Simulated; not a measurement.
# BaH2 (model cell, started as rutile): a soft mode frozen in, part 2 of 3

Wanted: the energy along a soft mode of BaH2 (model cell, started as rutile) and the structure at the end.

DFT PBEsol, scalar-relativistic, plane waves, PAW.

So far. Step 2 (Phonons on a q mesh): Symmetry leaves 2 wavevectors to solve. The lowest mode among them, the acoustic zeros apart, lies at Γ and is imaginary, 187.3i cm⁻¹, so the energy falls along it. Step 3 (The mode frozen in, largest atomic shift 0 Å): At this level the gap is 1.66 eV on the k-mesh of the self-consistent run, which can miss the band edges.

The structure was built from a prototype and need not be the compound's stable phase.

### Step 4. The mode frozen in, largest atomic shift 0.45 Å

The atoms are moved along the unstable eigenvector, the largest shift by 0.45 Å, with the cell fixed.

input.yaml reads:

```yaml
crystal:
  lattice:
    - [5.7680838201, 0.0, 0.0]
    - [0.0, 5.7680838201, 0.0]
    - [0.0, 0.0, 4.3488321063]
  atoms:
    - { symbol: Ba, position: [-0.0026310184, 2.77802e-05, 0.0] }
    - { symbol: Ba, position: [0.5029615127, 0.5013598057, 0.5] }
    - { symbol: H, position: [0.3491785703, 0.2813434915, 0.0] }
    - { symbol: H, position: [0.7118750363, 0.6440399575, 0.0] }
    - { symbol: H, position: [0.7656121683, 0.1241361649, 0.5] }
    - { symbol: H, position: [0.1283086342, 0.7614396989, 0.5] }
kpoints:
  mp_grid: { grid: [4, 4, 6] }
hamiltonian:
  xc: pbesol
scf:
  occupations: { method: gaussian, width: 0.02 }
output:
  forces: true
  stress: true
  eigenvalues: true
```

Launch:

```bash
> dft run input.yaml --threads 8 --pin off --max-ram 14336MiB --backend cpu --events-out ev --progress --plain --runs-dir out
```

Numbers of over 12 decimals in the logs are rounded to 6 here.

Output:

```text
[...]
Crystal: 6 atoms, lattice volume = 144.689 Å³
Basis set: ecut = 420 eV, 2835 PW (Γ), exchange–correlation on 80×80×60 points (8 copies of the dense FFT grid, shifted against one another)
Bands: 18, of which v1, the nominal top of the filled ones, is band 12 counted from 1 (11 counted from 0)
Symmetry: 2 space group operations
[...]
k-points: 40 of 96 (time reversal used)
[...]
k-point 0: bands = [... 8 lower, 0.0781, 1.3657, 2.6420, 3.1276, 5.1788, 5.6363, 6.5525, 7.5779, ... 1 higher]
  k-point 1: bands = [... 8 lower, 0.3960, 1.6008, 2.4903, 2.8255, 5.1836, 5.8996, 6.8115, 7.1276, ... 1 higher]
  k-point 2: bands = [... 8 lower, 1.1404, 1.9638, 2.1868, 2.3165, 5.5195, 6.3349, 6.3811, 6.5050, ... 1 higher]
  k-point 39: bands = [... 8 lower, 1.8353, 1.8392, 2.1488, 2.2221, 5.4830, 5.5152, 7.1135, 7.1477, ... 1 higher]
[key lines of the parts left out:]
SCF converged after 6 iterations
Free energy (F): -11789.793791 eV
Fermi energy:    4.119942 eV
P = ⅓ Tr σ = -0.9429 GPa (-9.429 kbar)
```

The job ended after 1.2 s (8 threads of Arm Neoverse V2, shared host; peak memory 0.45 GiB; 8.4 s of CPU time).

This step gave:

```yaml
pressure: -0.9429 GPa
gap_on_the_k_mesh: 1.985 eV
energy_from_the_undistorted_cell: -2.751 meV/atom
```

The energy, extrapolated to zero smearing, is -2.75 meV/atom against the undistorted cell.

The run ends at a pressure of -0.94 GPa, with forces up to 0.31 eV/Å.

### Step 5. Energy along the mode, all amplitudes (two of the runs are shown above)

An imaginary frequency means negative curvature, so the energy should fall and then rise again as anharmonic terms take over.

Numbers from this step:

```
depth at the lowest point sampled  : 2.751 meV/atom
largest atomic shift at that point : 0.45 Å
```

Table of energy from the parent by largest atomic shift:

```
largest atomic shift (Å)  energy from the parent (meV/atom)
                   0.000                                  0
                   0.040                             -0.054
                   0.080                             -0.214
                   0.140                             -0.624
                   0.220                              -1.38
                   0.320                              -2.33
                   0.450                              -2.75
                   0.600                             -0.602
```

Displacement at unit largest shift by atom:

```
atom   x (Å)   y (Å)  z (Å)   size
 Ba1  -0.034   0.000  0.000  0.034
 Ba2   0.038   0.017  0.000  0.042
  H3   0.391  -0.478  0.000  0.618
  H4   0.391  -0.478  0.000  0.618
  H5  -0.680  -0.733  0.000  1.000
  H6  -0.680  -0.733  0.000  1.000
```

The lowest of the steps tried is at 0.45 Å, 2.75 meV/atom below the parent; the bottom of the well need not coincide with a step.

### Step 6. Relaxation from the frozen mode

Starting from the lowest point found, all atoms and the cell are let go, so that strain and other modes of the same symmetry can join in.

input.yaml: that of step 4 with these lines changed.

```diff
@@ -17,3 +17,3 @@
 scf:
-  occupations: { method: gaussian, width: 0.02 }
+  occupations: { method: fixed }
 output:
@@ -22 +22,6 @@
   eigenvalues: true
+relax:
+  adjacent_minimum: "off"
+  f_tol: 0.002
+  max_steps: 120
+  cell: { stress_tol: 0.03 }
```

Output:

```text
[...]
Crystal: 6 atoms, lattice volume = 144.689 Å³
Basis set: ecut = 420 eV, 2835 PW (Γ), exchange–correlation on 80×80×60 points (8 copies of the dense FFT grid, shifted against one another)
Bands: 18, of which v1, the nominal top of the filled ones, is band 12 counted from 1 (11 counted from 0)
Symmetry: 2 space group operations
[...]
k-points: 40 of 96 (time reversal used)
[...]
SCF iter   1: F=—  HF=-11789.799250 eV  |F-HF|=—  |Δ(HF+E_count)|=         —  Δρ=4.10e-3  dr2=2.35e-2  ethr=1.77e-3  ⟨swp⟩=5.0  Hψ=3492  notcnv=0  defer=148
[...]
SCF iter   6: F=-11789.793791 eV  HF=-11789.793791 eV  |F-HF|=3.25e-8  |Δ(HF+E_count)|=   8.27e-7  Δρ=3.34e-6  dr2=2.56e-8  ethr=4.17e-10  ⟨swp⟩=12.4  Hψ=5667  notcnv=0
SCF 1 converged in 6 iterations: F = -11789.793791 eV  dr2 = 2.56e-8
[...]
relax step   1: F+E_penalty+E_count = -11789.79379138 eV  Δ(F+E_penalty+E_count) = +0.000e0 eV  max|allowed force component| = 3.068e-1 eV/Å  Δτ_max = 0.0000 Å  P = -0.943 GPa  Ω = 144.689 Å³  (6 SCF iters, dr2 threshold 1.00e-7 eV, accepted)
Crystal: 6 atoms, lattice volume = 137.702 Å³
Basis set: ecut = 420 eV, 2703 PW (Γ), exchange–correlation on 80×80×60 points (8 copies of the dense FFT grid, shifted against one another)
[...]
iter 1 solved again at ethr=3.36e-4 eV; its pass at ethr=3.10e-3 eV (dr2=8.07e-2 eV) is discarded
[...]
SCF iter   6: F=-11789.810445 eV  HF=-11789.810445 eV  |F-HF|=8.70e-8  |Δ(HF+E_count)|=   1.56e-6  Δρ=4.66e-6  dr2=4.52e-8  ethr=2.50e-9  ⟨swp⟩=12.3  Hψ=6120  notcnv=0
SCF 2 converged in 6 iterations: F = -11789.810445 eV  dr2 = 4.52e-8
[...]
relax step   2: F+E_penalty+E_count = -11789.81044483 eV  Δ(F+E_penalty+E_count) = -1.665e-2 eV  max|allowed force component| = 4.493e-1 eV/Å  Δτ_max = 0.1930 Å  P = +0.115 GPa  Ω = 137.702 Å³  energy of the carried Pulay correction = +1.915e-3 eV  (6 SCF iters, dr2 threshold 6.00e-7 eV, accepted)
Crystal: 6 atoms, lattice volume = 136.422 Å³
Basis set: ecut = 420 eV, 2675 PW (Γ), exchange–correlation on 80×80×60 points (8 copies of the dense FFT grid, shifted against one another)
[...]
SCF iter   5: F=-11789.907067 eV  HF=-11789.907066 eV  |F-HF|=3.65e-7  |Δ(HF+E_count)|=   1.63e-5  Δρ=9.64e-6  dr2=1.83e-7  ethr=2.50e-9  ⟨swp⟩=12.1  Hψ=6471  notcnv=0
SCF 3 converged in 5 iterations: F = -11789.907067 eV  dr2 = 1.83e-7
relax step   3: F+E_penalty+E_count = -11789.90706674 eV  Δ(F+E_penalty+E_count) = -9.662e-2 eV  max|allowed force component| = 2.304e-1 eV/Å  Δτ_max = 0.0792 Å  P = -0.401 GPa  Ω = 136.422 Å³  energy of the carried Pulay correction = +2.276e-3 eV  (5 SCF iters, dr2 threshold 6.00e-7 eV, accepted)
[... from here on, the SCF cycles and remarks between the steps are left out ...]
relax step   4: F+E_penalty+E_count = -11790.11517509 eV  Δ(F+E_penalty+E_count) = -2.081e-1 eV  max|allowed force component| = 2.325e-1 eV/Å  Δτ_max = 0.1927 Å  P = -1.043 GPa  Ω = 129.421 Å³  energy of the carried Pulay correction = +4.310e-3 eV  (6 SCF iters, dr2 threshold 6.00e-7 eV, accepted)
relax step   5: F+E_penalty+E_count = -11790.32012367 eV  Δ(F+E_penalty+E_count) = -2.049e-1 eV  max|allowed force component| = 1.980e-1 eV/Å  Δτ_max = 0.1634 Å  P = -0.942 GPa  Ω = 121.930 Å³  energy of the carried Pulay correction = +6.606e-3 eV  (6 SCF iters, dr2 threshold 6.00e-7 eV, accepted)
relax step   6: F+E_penalty+E_count = -11790.38843494 eV  Δ(F+E_penalty+E_count) = -6.831e-2 eV  max|allowed force component| = 2.099e-1 eV/Å  Δτ_max = 0.1312 Å  P = +0.410 GPa  Ω = 114.381 Å³  energy of the carried Pulay correction = +9.055e-3 eV  (5 SCF iters, dr2 threshold 6.00e-7 eV, accepted)
relax step   7: F+E_penalty+E_count = -11790.51852724 eV  Δ(F+E_penalty+E_count) = -1.301e-1 eV  max|allowed force component| = 1.182e-1 eV/Å  Δτ_max = 0.2000 Å  P = +0.229 GPa  Ω = 113.057 Å³  energy of the carried Pulay correction = +9.499e-3 eV  (6 SCF iters, dr2 threshold 6.00e-7 eV, accepted)
relax step   8: F+E_penalty+E_count = -11790.65577550 eV  Δ(F+E_penalty+E_count) = -1.372e-1 eV  max|allowed force component| = 1.872e-1 eV/Å  Δτ_max = 0.2000 Å  P = +0.301 GPa  Ω = 109.102 Å³  energy of the carried Pulay correction = +1.085e-2 eV  (7 SCF iters, dr2 threshold 6.00e-7 eV, accepted)
relax step   9: F+E_penalty+E_count = -11790.77580249 eV  Δ(F+E_penalty+E_count) = -1.200e-1 eV  max|allowed force component| = 1.279e-1 eV/Å  Δτ_max = 0.1950 Å  P = +0.141 GPa  Ω = 107.289 Å³  energy of the carried Pulay correction = +1.149e-2 eV  (7 SCF iters, dr2 threshold 6.00e-7 eV, accepted)
relax step  10: F+E_penalty+E_count = -11790.84492221 eV  Δ(F+E_penalty+E_count) = -6.912e-2 eV  max|allowed force component| = 1.101e-1 eV/Å  Δτ_max = 0.1962 Å  P = +0.412 GPa  Ω = 105.443 Å³  energy of the carried Pulay correction = +1.215e-2 eV  (6 SCF iters, dr2 threshold 6.00e-7 eV, accepted)
relax step  11: F+E_penalty+E_count = -11790.86865060 eV  Δ(F+E_penalty+E_count) = -2.373e-2 eV  max|allowed force component| = 5.244e-2 eV/Å  Δτ_max = 0.0597 Å  P = +0.047 GPa  Ω = 106.334 Å³  energy of the carried Pulay correction = +1.183e-2 eV  (6 SCF iters, dr2 threshold 6.00e-7 eV, accepted)
relax step  12: F+E_penalty+E_count = -11790.86897965 eV  Δ(F+E_penalty+E_count) = -3.291e-4 eV  max|allowed force component| = 2.595e-2 eV/Å  Δτ_max = 0.0088 Å  P = -0.004 GPa  Ω = 106.803 Å³  energy of the carried Pulay correction = +1.166e-2 eV  (5 SCF iters, dr2 threshold 1.72e-7 eV, accepted)
relax step  13: F+E_penalty+E_count = -11790.86904090 eV  Δ(F+E_penalty+E_count) = -6.125e-5 eV  max|allowed force component| = 6.142e-3 eV/Å  Δτ_max = 0.0034 Å  P = -0.014 GPa  Ω = 106.771 Å³  energy of the carried Pulay correction = +1.167e-2 eV  (5 SCF iters, dr2 threshold 4.21e-8 eV, accepted)
relax step  14: F+E_penalty+E_count = -11790.86910021 eV  Δ(F+E_penalty+E_count) = -5.931e-5 eV  max|allowed force component| = 6.416e-4 eV/Å  Δτ_max = 0.0024 Å  P = -0.001 GPa  Ω = 106.710 Å³  energy of the carried Pulay correction = +1.169e-2 eV  (6 SCF iters, dr2 threshold 3.76e-9 eV, accepted)
relax step  15: F+E_penalty+E_count = -11790.87186227 eV  Δ(F+E_penalty+E_count) = -2.762e-3 eV  max|allowed force component| = 1.083e-3 eV/Å  Δτ_max = 0.0000 Å  P = +0.016 GPa  Ω = 106.710 Å³  stress off target by 1.30e-1 GPa  SCF on the basis re-selected at this cell (its energy is not comparable with the rows above)  (6 SCF iters)
relax step  16: F+E_penalty+E_count = -11790.87204682 eV  Δ(F+E_penalty+E_count) = -1.846e-4 eV  max|allowed force component| = 1.440e-3 eV/Å  Δτ_max = 0.0019 Å  P = -0.008 GPa  Ω = 106.740 Å³  energy of the carried Pulay correction = -4.722e-6 eV  (5 SCF iters, dr2 threshold 4.20e-8 eV, accepted)
[...]
SCF iter   1: F=—  HF=-11790.872062 eV  |F-HF|=—  |Δ(HF+E_count)|=         —  Δρ=1.08e-5  dr2=5.38e-9  ethr=6.25e-7  ⟨swp⟩=3.0  Hψ=5144  notcnv=0  defer=158
eigensolver tolerance schedule: the retry pair's looser diagonalisation over-reported the residual by 27886.48 of it (diagonalisation noise at an unbounded share of the residual, at the tolerance the schedule requests for it); recorded, not acted on — ethr = c·dr2/N_el stays at c = 1.0e-1
[...]
SCF iter   2: F=—  HF=-11790.872058 eV  |F-HF|=—  |Δ(HF+E_count)|=   4.60e-6  Δρ=5.42e-6  dr2=1.72e-9  ethr=2.24e-11  ⟨swp⟩=3.0  Hψ=1429  notcnv=0  defer=148
[...]
SCF iter   5: F=-11790.872058 eV  HF=-11790.872058 eV  |F-HF|=1.82e-12  |Δ(HF+E_count)|=  5.09e-11  Δρ=4.56e-8  dr2=4.22e-12  ethr=1.00e-12  ⟨swp⟩=11.7  Hψ=5764  notcnv=0
SCF 17 converged in 5 iterations: F = -11790.872058 eV  dr2 = 4.22e-12
relax step  17: F+E_penalty+E_count = -11790.87205766 eV  Δ(F+E_penalty+E_count) = -1.084e-5 eV  max|allowed force component| = 1.429e-3 eV/Å  Δτ_max = 0.0000 Å  P = -0.008 GPa  Ω = 106.740 Å³  stress off target by 1.75e-2 GPa  SCF on the basis re-selected at this cell (its energy is not comparable with the rows above)  (5 SCF iters)
[...]
SCF converged after 5 iterations
Free energy (F): -11790.872058 eV
[...]
Internal energy: -11790.872058 eV  (E = F + TS)
E sigma→0 (E₀):  -11790.872058 eV
Fermi energy:    5.331450 eV
[...]
--- Forces (eV/Å), atoms counted from 1 ---
  atom   1  Ba    -0.00133392    -0.00002403    -0.00000000
  atom   2  Ba     0.00130563     0.00002652     0.00000000
  atom   3  H     -0.00138274    -0.00006253    -0.00000000
  atom   4  H     -0.00033256    -0.00001634     0.00000000
  atom   5  H      0.00031444     0.00002246    -0.00000000
  atom   6  H      0.00142915     0.00005394     0.00000000
  max |Σ_I F_I| component: 2.38e-8 eV/Å
--- Stress (GPa, compression-positive) ---
        0.009962       0.000337       0.000000
        0.000337      -0.017517      -0.000000
        0.000000      -0.000000      -0.017355
  P = ⅓ Tr σ = -0.0083 GPa (-0.083 kbar)
--- Band table (eV; the first three rows and the last of 40) ---
  k-point 0: bands = [... 8 lower, 1.7552, 3.5336, 4.3822, 5.3314, 8.7130, 9.7000, 9.7011, 9.9095, ... 2 higher]
  k-point 1: bands = [... 8 lower, 2.1526, 3.7728, 4.4556, 5.1149, 8.5043, 8.9664, 9.8848, 10.1731, ... 2 higher]
  k-point 2: bands = [... 8 lower, 3.0648, 4.0704, 4.5097, 4.6599, 7.8287, 8.8004, 10.3709, 10.4490, ... 2 higher]
  k-point 39: bands = [... 8 lower, 3.6724, 3.6724, 4.2670, 4.2670, 8.3193, 8.3193, 8.7037, 8.7037, ... 2 higher]
--- Relaxed structure (15 steps of the walk, 15 accepted, 2 SCFs on fresh bases) ---
  F+E_penalty+E_count = -11790.87205766 eV   max|allowed force component| = 1.429e-3 eV/Å   (the final SCF, on the basis selected at the relaxed cell)
  cell:  # Å, volume = 106.7404 Å³
    - [6.664847, -3.784617940347514e-5, 0.0]
    - [-3.784617940347514e-5, 4.002127, 0.0]
    - [0.0, 0.0, 4.001730]
  atoms:
    - { symbol: Ba, position: [-0.019874, 0.135395, 0.0] }
    - { symbol: Ba, position: [0.504977, 0.635387, 0.500000] }
    - { symbol: H, position: [0.393241, 0.135404, 0.0] }
    - { symbol: H, position: [0.742547, 0.635391, 0.0] }
    - { symbol: H, position: [0.742556, 0.135390, 0.500000] }
    - { symbol: H, position: [0.091858, 0.635381, 0.500000] }
```

Wall time 25 s (8 threads); peak memory 0.52 GiB.

Relaxation path:

```
step  energy less that of the first step (eV)  largest force component (eV/Å)  pressure (GPa)  volume (Å³)
   1                                   0.0000                          0.3068           -0.94       144.69
   2                                  -0.0167                          0.4493            0.12       137.70
   3                                  -0.1133                          0.2304           -0.40       136.42
   4                                  -0.3214                          0.2325           -1.04       129.42
   5                                  -0.5263                          0.1980           -0.94       121.93
   6                                  -0.5946                          0.2099            0.41       114.38
   7                                  -0.7247                          0.1182            0.23       113.06
   8                                  -0.8620                          0.1872            0.30       109.10
   9                                  -0.9820                          0.1279            0.14       107.29
  10                                  -1.0511                          0.1101            0.41       105.44
  11                                  -1.0749                          0.0524            0.05       106.33
  12                                  -1.0752                          0.0259            0.00       106.80
  13                                  -1.0752                          0.0061           -0.01       106.77
  14                                  -1.0753                          0.0006            0.00       106.71
 15*                                  -1.0781                          0.0011            0.02       106.71
  16                                  -1.0783                          0.0014           -0.01       106.74
 17*                                  -1.0783                          0.0014           -0.01       106.74
```

Relaxation steps marked * repeat the geometry before them on a plane-wave basis chosen anew for their cell, so energy and pressure can jump there.

Forces are held to the 2 operations that the run works with; a distortion that breaks them can't arise in this run.

```
     cell as run  before  after   change
           a (Å)   5.768  6.665  +15.5 %
           b (Å)   5.768  4.002  -30.6 %
           c (Å)   4.349  4.002   -8.0 %
volume (Å³/atom)   24.11  17.79  -26.2 %
```

The atoms that moved most (Å, as changes of fractional coordinates times the final cell):

```
atom      dx      dy     dz  length
  H3   0.294  -0.584  0.000   0.654
  H6  -0.243  -0.505  0.000   0.560
 Ba1  -0.115   0.542  0.000   0.554
 Ba2   0.013   0.536  0.000   0.537
  H4   0.204  -0.035  0.000   0.207
  H5  -0.154   0.045  0.000   0.160
```

Final coordinates:

```cif
data_structure
_symmetry_space_group_name_H-M 'P 1'
_symmetry_Int_Tables_number 1
_cell_length_a 6.6648
_cell_length_b 4.0021
_cell_length_c 4.0017
_cell_angle_alpha 90.000
_cell_angle_beta 90.000
_cell_angle_gamma 90.001
_cell_volume 106.74
loop_
_atom_site_label
_atom_site_type_symbol
_atom_site_fract_x
_atom_site_fract_y
_atom_site_fract_z
_atom_site_occupancy
Ba1 Ba 0.98013 0.13539 0.00000 1
Ba2 Ba 0.50498 0.63539 0.50000 1
H3 H 0.39324 0.13540 0.00000 1
H4 H 0.74255 0.63539 0.00000 1
H5 H 0.74256 0.13539 0.50000 1
H6 H 0.09186 0.63538 0.50000 1
```

This step gave:

| Quantity | Value |
| --- | --- |
| pressure | -0.008303 GPa |
| gap on the k-mesh | 2.349 eV |
| volume per atom | 17.79 Å³ |

The distorted start has space group Pm; the relaxation ends in P4/nmm.

(Continued in part 3 of 3.)

[Logs are printed without paths, hosts, clocks, repeated set-up lines and the standing remarks that a program may print on its own settings, such as how far it seeks lower states.]

[Hosts, paths, dates, database ids (printed as entryN), source tags and the programs' standing remarks are cut or masked in the printed files.]
